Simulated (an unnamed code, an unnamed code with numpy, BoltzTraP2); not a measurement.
# Strain and the band edges of CsKF2 (invented, CuAu-ordered zincblende type), part 2 of 2

Wanted: volume and shear deformation potentials of CsKF2 (invented, CuAu-ordered zincblende type), with elastic constants from the same runs. The cell was relaxed beforehand at this level; its volume lies 3.3 % under that of the starting entry.

unnamed code; DFT PBE, scalar-relativistic, plane waves, PAW.

So far. Step 5 (Strained cell: uniform, -0.5 %): The pressure is 0.27 GPa.

### 8. Strained cell: along z, +0.5 %

A stretch along z gives the potentials and stresses for that axis.

The cell differs from the one that the last finished run ended in (a 4.424 → 4.447 Å, c 6.296 → 6.328 Å).

input.yaml

```yaml
crystal:
  lattice:
    - [4.4466862271, 0.0, 0.0]
    - [0.0, 4.4466862271, 0.0]
    - [0.0, 0.0, 6.3276778771]
  atoms:
    - { symbol: K, position: [0.0, 0.0, 0.0] }
    - { symbol: Cs, position: [0.5, 0.5, 0.5] }
    - { symbol: F, position: [0.0, 0.5, 0.2180786511] }
    - { symbol: F, position: [0.5, 0.0, 0.7819213489] }
kpoints:
  mp_grid: { grid: [4, 4, 4] }
hamiltonian:
  xc: pbe
scf:
  occupations: { method: gaussian, width: 0.01 }
  n_extra_bands: 7
output:
  forces: true
  stress: true
  eigenvalues: true
  eigenstates: { kpoints: [[0.0, 0.0, 0.0], [0.5, 0.5, 0.0]] }
  write_potential: true
  volumetric_format: npy
relax:
  adjacent_minimum: "off"
  f_tol: 0.002
  max_steps: 30
```

Run with:

```bash
$ dft run input.yaml --threads 2 --pin off --max-ram 5120MiB --backend cpu --events-out ev --progress --plain --runs-dir out
```

Numbers of over 12 decimals in the logs are rounded to 6 here.

The log of the run:

```text
[...]
Crystal: 4 atoms, lattice volume = 125.117 Å³
Basis set: ecut = 420 eV, 2477 PW (Γ), exchange–correlation on 60×60×90 points (8 copies of the dense FFT grid, shifted against one another)
Bands: 23, of which v1, the nominal top of the filled ones, is band 16 counted from 1 (15 counted from 0)
Symmetry: 8 space group operations
[...]
k-point 17: bands = [... 12 lower, -0.1056, 0.1236, 0.1236, 0.2172, 6.6779, 7.5358, 7.5358, 8.7146, ... 3 higher]
--- Relaxed structure (3 steps of the walk, 2 accepted, 0 SCFs on fresh bases) ---
  F+E_penalty+E_count = -8830.12816327 eV   max|allowed force component| = 1.053e-5 eV/Å
  atoms:
    - { symbol: K, position: [0, 0.0, 0.0] }
    - { symbol: Cs, position: [0.5, 0.5, 0.500000] }
    - { symbol: F, position: [0, 0.5, 0.218392] }
    - { symbol: F, position: [0.5, 0.0, 0.781608] }
[key lines of the parts left out:]
SCF converged after 5 iterations
Free energy (F): -8830.128163 eV
Fermi energy:    2.622929 eV
P = ⅓ Tr σ = -0.0840 GPa (-0.840 kbar)
```

Run time: 7.9 s. Hardware: 2 threads of Arm Neoverse V2, shared host; peak memory 0.36 GiB; 15 s of CPU time.

From the run's Fermi level; bands 1 to 16 are filled. Levels at the listed points:

| k1 | k2 | k3 | band 14 (eV) | band 15 (eV) | band 16 (eV) | band 17 (eV) | band 18 (eV) | band 19 (eV) |
| --- | --- | --- | --- | --- | --- | --- | --- | --- |
| 0 | 0 | 0 | -2.76 | -2.509 | -2.509 | 2.268 | 4.532 | 4.682 |
| 0.5 | 0.5 | 0 | -2.518 | -2.518 | -2.268 | 3.909 | 5.004 | 5.004 |

### 9. Strained cell: along z, -0.5 %

The opposite sign, so that central differences cancel the even orders.

The cell differs from the one that the last finished run ended in (c 6.328 → 6.265 Å).

Edit input.yaml of step 8 so:

```diff
@@ -4,3 +4,3 @@
     - [0.0, 4.4466862271, 0.0]
-    - [0.0, 0.0, 6.3276778771]
+    - [0.0, 0.0, 6.2647159082]
   atoms:
```

The log of the run:

```text
[...]
Crystal: 4 atoms, lattice volume = 123.872 Å³
Basis set: ecut = 420 eV, 2461 PW (Γ), exchange–correlation on 60×60×90 points (8 copies of the dense FFT grid, shifted against one another)
Bands: 23, of which v1, the nominal top of the filled ones, is band 16 counted from 1 (15 counted from 0)
Symmetry: 8 space group operations
[...]
k-point 17: bands = [... 12 lower, -0.0554, 0.1805, 0.1805, 0.2725, 6.7546, 7.6103, 7.6103, 8.8083, ... 3 higher]
--- Relaxed structure (3 steps of the walk, 2 accepted, 0 SCFs on fresh bases) ---
  F+E_penalty+E_count = -8830.12813734 eV   max|allowed force component| = 2.401e-5 eV/Å
  atoms:
    - { symbol: K, position: [0, 0.0, 0.0] }
    - { symbol: Cs, position: [0.5, 0.5, 0.500000] }
    - { symbol: F, position: [0, 0.5, 0.217714] }
    - { symbol: F, position: [0.5, 0.0, 0.782286] }
[key lines of the parts left out:]
SCF converged after 5 iterations
Free energy (F): -8830.128137 eV
Fermi energy:    2.690615 eV
P = ⅓ Tr σ = 0.0852 GPa (0.852 kbar)
```

It took 8.1 s on 2 threads; peak memory 0.35 GiB; 16 s of CPU time.

From the run's Fermi level; bands 1 to 16 are filled. Levels at the listed points:

| k1 | k2 | k3 | band 14 (eV) | band 15 (eV) | band 16 (eV) | band 17 (eV) | band 18 (eV) | band 19 (eV) |
| --- | --- | --- | --- | --- | --- | --- | --- | --- |
| 0 | 0 | 0 | -2.783 | -2.522 | -2.522 | 2.277 | 4.553 | 4.701 |
| 0.5 | 0.5 | 0 | -2.53 | -2.53 | -2.277 | 3.908 | 5.014 | 5.014 |

### 10. Deformation potentials

Levels of different cells share no zero. Differences between bands need none; single edges are taken against the potential at the nuclei and a deep semicore band.

This step: DFT PBE, scalar-relativistic, plane waves, PAW (unnamed code with numpy post-processing).

Numbers from this step:

- modulus for uniform scaling (Voigt): 17.1 GPa
- conduction volume potential: 1.121 eV, from the deepest semicore band
- valence volume potential: 2.95 eV, from the deepest semicore band
- longitudinal constants: 23.5, 23.5, 18.2 GPa, along x, y and z of the run's Cartesian frame, ions relaxed
- effective acoustic potentials: 1.09, 2.91 eV, electrons and holes, as the scattering model takes them: the volume part, with a shear part where a uniaxial potential or b and d were obtained; below cubic symmetry the r.m.s. over the strain directions that were run, each counted once
- bulk modulus: 17.1 GPa
- volume deformation potential of the gap: -1.828 eV, dE_gap/dlnV
- pressure coefficient of the gap: 107.6 meV/GPa

Central differences at +-0.005; hydro per unit volume strain; mean over a degenerate set; potential at the nuclei: smooth potential under a Gaussian of 0.2 Å, mean over atoms; neither reference gives absolute potentials. Deformation, by row:

| strain | band | point | kx (Å⁻¹) | ky (Å⁻¹) | kz (Å⁻¹) | dE/d(strain), from the electrostatic potential at the nuclei (eV) | the same from the deepest semicore band (eV) | lowest branch less the mean (eV) | highest branch less the mean (eV) |
| --- | --- | --- | --- | --- | --- | --- | --- | --- | --- |
| hydro | conduction | Γ | 0 | 0 | 0 | -0.934 | 1.121 | - | - |
| hydro | valence | M | -0.707 | -0.707 | 0 | 0.895 | 2.95 | - | - |
| xx | conduction | Γ | 0 | 0 | 0 | -0.964 | 1.324 | - | - |
| xx | valence | M | -0.707 | -0.707 | 0 | 0.818 | 3.106 | - | - |
| zz | conduction | Γ | 0 | 0 | 0 | -0.854 | 0.788 | - | - |
| zz | valence | M | -0.707 | -0.707 | 0 | 1.057 | 2.699 | - | - |

One per cent more volume, by uniform scaling, moves the gap of 4.54 eV by -18 meV.

### 11. Summary of results

| Property | Result |
| --- | --- |
| modulus for uniform scaling (Voigt) | 17.1 GPa |
| conduction volume potential | 1.121 eV, from the deepest semicore band |
| valence volume potential | 2.95 eV, from the deepest semicore band |
| longitudinal constants | 23.5, 23.5, 18.2 GPa, along x, y and z of the run's Cartesian frame, ions relaxed |
| effective acoustic potentials | 1.09, 2.91 eV, electrons and holes, as the scattering model takes them: the volume part, with a shear part where a uniaxial potential or b and d were obtained; below cubic symmetry the r.m.s. over the strain directions that were run, each counted once |
| bulk modulus | 17.1 GPa |
| volume deformation potential of the gap | -1.828 eV, dE_gap/dlnV |
| pressure coefficient of the gap | 107.6 meV/GPa |

**Reading.** The gap changes by -1.83 eV per unit of uniform volume strain, and by 108 meV per GPa of hydrostatic pressure. Uniform shrinking of the cell opens the gap. Differences between bands need no reference. Shifts of a single edge depend on the reference, and neither one used here is absolute. Spin–orbit coupling is left out, which can shift and split bands of the heavier elements. The structure was built on a prototype and is not known to exist; its stability against other structures was not tested. Heavy hole masses rest on level differences of a few meV, which the changing plane-wave count disturbs at this cutoff; they can be off by a quarter.

[Launcher and loader lines and one remark on files are left out of these logs.]

[Logs are printed without paths, hosts, clocks, repeated set-up lines and the standing remarks that a program may print on its own settings, such as how far it seeks lower states.]

[Hosts, paths, dates, database ids (printed as entryN), source tags and the programs' standing remarks are cut or masked in the printed files.]
